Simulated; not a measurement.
# Quasiparticle gap of MoSTe/WSe2 (heterobilayer), part 2 of 2

Aim: the quasiparticle gap of MoSTe/WSe2 (heterobilayer), starting from LDA.

LDA, then G0W0 on it, plane waves, PAW. Known limits of the many-body steps: not at the basis limit; coarse mesh for a sheet; no spin-orbit coupling.

So far. Step 2 (Bands along the symmetry lines): The gap is indirect, with the least direct gap 0.13 eV higher. Step 3 (The quasiparticle correction): The gap on the mesh goes from 0.59 eV to 1.14 eV, a correction of +0.55 eV. Between the two edge states, bare exchange in place of the xc potential would open the gap by 4.53 eV, and correlation takes back 3.98 eV. The start differs from the 0.54 eV found before because this mesh misses an edge.

### 4. Spin-orbit coupling

Spin-orbit coupling can split or shift the edges; a non-collinear run measures by how much.

This step: DFT, LDA with spin-orbit coupling, plane waves, PAW; PAW set soft_1.

Contents of input.yaml:

```yaml
crystal:
  lattice:
    - [3.2699375088, 0.0, 0.0]
    - [-1.6349687544, 2.8318489514, 0.0]
    - [0.0, 0.0, 43.9]
  atoms:
    - { symbol: Mo, position: [0.3333333333, 0.6666666667, 0.4252716979] }
    - { symbol: S, position: [0.6666666667, 0.3333333333, 0.4587684496] }
    - { symbol: Te, position: [0.6666666667, 0.3333333333, 0.3820193645] }
    - { symbol: W, position: [0.3333333333, 0.6666666667, 0.5802566344] }
    - { symbol: Se, position: [0.6666666667, 0.3333333333, 0.6179806355] }
    - { symbol: Se, position: [0.6666666667, 0.3333333333, 0.5424988879] }
  periodic: [true, true, false]
kpoints:
  mp_grid: { grid: [6, 6, 1] }
  band_path:
    path:
      - [0.0, 0.0, 0.0]
      - [0.5, 0.0, 0.0]
      - [0.3333333333, 0.3333333333, 0.0]
      - [0.2, 0.2, 0.0]
    npoints: 1
hamiltonian:
  xc: lda
  pseudopotentials: { kind: paw_fr, paw: { folder: soft_1 }, xc_functional: pbe }
scf:
  occupations: { method: fermi_dirac, width: 0.02 }
  n_extra_bands: 12
magnetization:
  noncollinear: true
  spin_orbit: true
output:
  eigenvalues: true
  write_density: true
  write_potential: true
  elf: true
  volumetric_format: npy
```

On the command line:

```
dft run input.yaml --threads 4 --pin off --max-ram 17510MiB --backend cpu --events-out ev --progress --plain --runs-dir out
```

Numbers of over 12 decimals in the logs are rounded to 6 here.

The program printed:

```text
[...]
non-collinear run that drives no moment, with spin-orbit: no starting moment large enough to seed its density (crystal.atoms[].spin), no starting occupations that ask for one, no magnetisation constraint and no magnetic field, so the semilocal B_xc is pinned to zero
Crystal: 6 atoms, lattice volume = 406.513 Å³
Basis set: ecut = 420 eV, 8091 PW (Γ)
Bands: 94, of which v1, the nominal top of the filled ones, is band 82 counted from 1 (81 counted from 0)
Symmetry: 6 space group operations + 6 with time reversal
[...]
k-points: 7 of 36 (time reversal used)
Projection manifold: j_resolved (fully-relativistic pseudo-atomic orbitals)
[...]
SCF iter   1: F=—  HF=-33469.470867 eV  |F-HF|=—  |Δ(HF+E_count)|=         —  Δρ=2.90e-2  dr2=6.17e0  dr2_m=0.00e0 (ungated)  ethr=3.10e-3  |M|=0.00e0 ∫|m|=0.00e0 μB  |m|>n=0.0e0 m-floor=0.0e0 τ_xc=0.0e0  β_m=0.30  ⟨swp⟩=11.7  Hψ=4251  notcnv=0
[...]
spin=Noncollinear: Resta preconditioning applied to the charge; magnetization (m_x, m_y, m_z) channels mix plain (no charge-response kernel on spin).
SCF iter   2: F=—  HF=-33468.289144 eV  |F-HF|=—  |Δ(HF+E_count)|=    1.18e0  Δρ=1.46e-2  dr2=1.27e0  dr2_m=0.00e0 (ungated)  ethr=3.10e-3  |M|=0.00e0 ∫|m|=0.00e0 μB  |m|>n=0.0e0 m-floor=0.0e0 τ_xc=0.0e0  β_m=0.68  ⟨swp⟩=4.0  Hψ=1195  notcnv=0  defer=44
[...]
spin=Noncollinear: LDOS preconditioning applied to the charge; magnetization (m_x, m_y, m_z) channels mix plain (no charge-response kernel on spin).
SCF iter   3: F=—  HF=-33468.074910 eV  |F-HF|=—  |Δ(HF+E_count)|=   2.14e-1  Δρ=7.21e-3  dr2=9.56e-1  dr2_m=0.00e0 (ungated)  ethr=1.55e-3  |M|=0.00e0 ∫|m|=0.00e0 μB  |m|>n=0.0e0 m-floor=0.0e0 τ_xc=0.0e0  β_m=0.60  ⟨swp⟩=4.3  Hψ=1606  notcnv=0  defer=36
[...]
SCF iter  15: F=-33467.907347 eV  HF=-33467.907347 eV  |F-HF|=6.75e-9  |Δ(HF+E_count)|=   1.11e-8  Δρ=6.63e-7  dr2=8.52e-9  dr2_m=0.00e0 (ungated)  ethr=1.22e-10  |M|=0.00e0 ∫|m|=0.00e0 μB  |m|>n=0.0e0 m-floor=0.0e0 τ_xc=0.0e0  ⟨swp⟩=3.1  Hψ=1306  notcnv=0
SCF 1 converged in 15 iterations: F = -33467.907347 eV  dr2 = 8.52e-9
[...]
SCF converged after 15 iterations
Magnetization: |M| = 0.0000 μB,  M = (+0.0000, +0.0000, +0.0000) μB
Absolute magnetization: 0.0000 μB (∫|m|)
  site 0: m = (+0.0000, +0.0000, +0.0000) μB, |m| = 0.0000 μB  (R = 0.99 Å)
  site 1: m = (+0.0000, +0.0000, +0.0000) μB, |m| = 0.0000 μB  (R = 0.99 Å)
  site 2: m = (+0.0000, +0.0000, +0.0000) μB, |m| = 0.0000 μB  (R = 1.10 Å)
  site 3: m = (+0.0000, +0.0000, +0.0000) μB, |m| = 0.0000 μB  (R = 1.04 Å)
  site 4: m = (+0.0000, +0.0000, +0.0000) μB, |m| = 0.0000 μB  (R = 1.04 Å)
  site 5: m = (+0.0000, +0.0000, +0.0000) μB, |m| = 0.0000 μB  (R = 1.04 Å)
Free energy (F): -33467.907347 eV
[...]
Internal energy: -33467.907335 eV  (E = F + TS)
E sigma→0 (E₀):  -33467.907341 eV
Entropy (-TS):   -0.000012 eV (-0.002 meV/atom)
Fermi energy:    -4.316208 eV
[...]
--- Band table (eV; the first three rows and the last of 7) ---
  k-point 0: bands = [... 78 lower, -5.4481, -5.4481, -4.7528, -4.7528, -2.5878 (-2.5878°), -2.5878 (-2.5878°), -2.5364 (-2.5364°), -2.5364 (-2.5364°), ... 8 higher]
  k-point 1: bands = [... 78 lower, -5.5790, -5.4982, -5.1268, -5.1060, -3.3175, -3.3135, -2.8549, -2.8442, ... 8 higher]
  k-point 2: bands = [... 78 lower, -6.0368, -6.0169, -5.7443, -5.7400, -3.9303, -3.8802, -3.3000, -3.2921, ... 8 higher]
  k-point 6: bands = [... 78 lower, -5.7718, -5.5874, -4.9259, -4.4657, -4.0462, -4.0181, -3.1616, -3.1586, ... 8 higher]
  ° read free of the cell's end (the report's vacuum.weakly_bound_levels)
```

Run time: 47 s. Hardware: 4 threads of Arm Neoverse V2, shared host; peak memory 2.9 GiB.

This step gave:

```yaml
gap: 0.2937 eV
valence_top_at: K
conduction_bottom_at: k = (0.200, 0.200, 0.000)
least_direct_gap: 0.4195 eV
cell_height: 43.90 Å
thickness_between_outer_atoms: 10.36 Å
ionisation_potential_top_face: 5.133 eV
electron_affinity_top_face: 4.840 eV
```

The gap stands −0.25 eV against LDA.

With spin-orbit coupling the LDA gap goes from 0.543 eV to 0.294 eV, a change of −0.250 eV, read at the same corners and edge points and on the mesh. Added to the G0W0 gap, 1.095 eV (1.139 eV on the mesh, less 0.044 eV for edges off it), it gives 0.845 eV.

### 5. Results

```
LDA gap                              : 0.54 eV, indirect
G0W0 gap on the mesh                 : 1.14 eV, from k = (0.333, 0.333, 0.000) to k = (0.167, 0.167, 0.000)
G0W0 gap over the zone (rigid shift) : 1.10 eV
with the spin-orbit change           : 0.85 eV
GW settings                          : 6×6×1 mesh, 599 empty bands, screening to 75 eV, PAW set soft_1 files
known limits                         : not at the basis limit; coarse mesh for a sheet
```

In words: The correction moves the gap on the mesh from 0.59 eV to 1.14 eV (+0.55 eV): the valence edge shifts by +0.17 eV and the conduction edge by +0.72 eV on the run's own scale; in a sheet such absolute shifts are far from their band limit. Z is 0.74 and 0.73 at the edges, as usual for well-defined quasiparticles. The GW step took 11 min, about 57 times the 11 s of the LDA step. The run is at finite bands, cutoff and mesh; with a second rung (283 bands and 41 eV gave 1.12 eV, 640 bands and 75 eV 1.14 eV), a line in one over the bands estimates the limit at 1.15 eV on this mesh. The mesh in the plane is coarse for a sheet; gap and any exciton binding can still move on denser ones.

[Paths, hosts, dates, memory and timing lines, banners, echoed tables and standing remarks are left out of the program output.]

[Logs are printed without paths, hosts, clocks, repeated set-up lines and the standing remarks that a program may print on its own settings, such as how far it seeks lower states.]

[Runs of the session that timed out or met a known fault of the program may be left out.]

[Cells called generated may have been cut or substituted from an entry of the Crystallography Open Database or the Materials Project.]

[Hosts, paths, dates, database ids (printed as entryN), source tags and the programs' standing remarks are cut or masked in the printed files.]
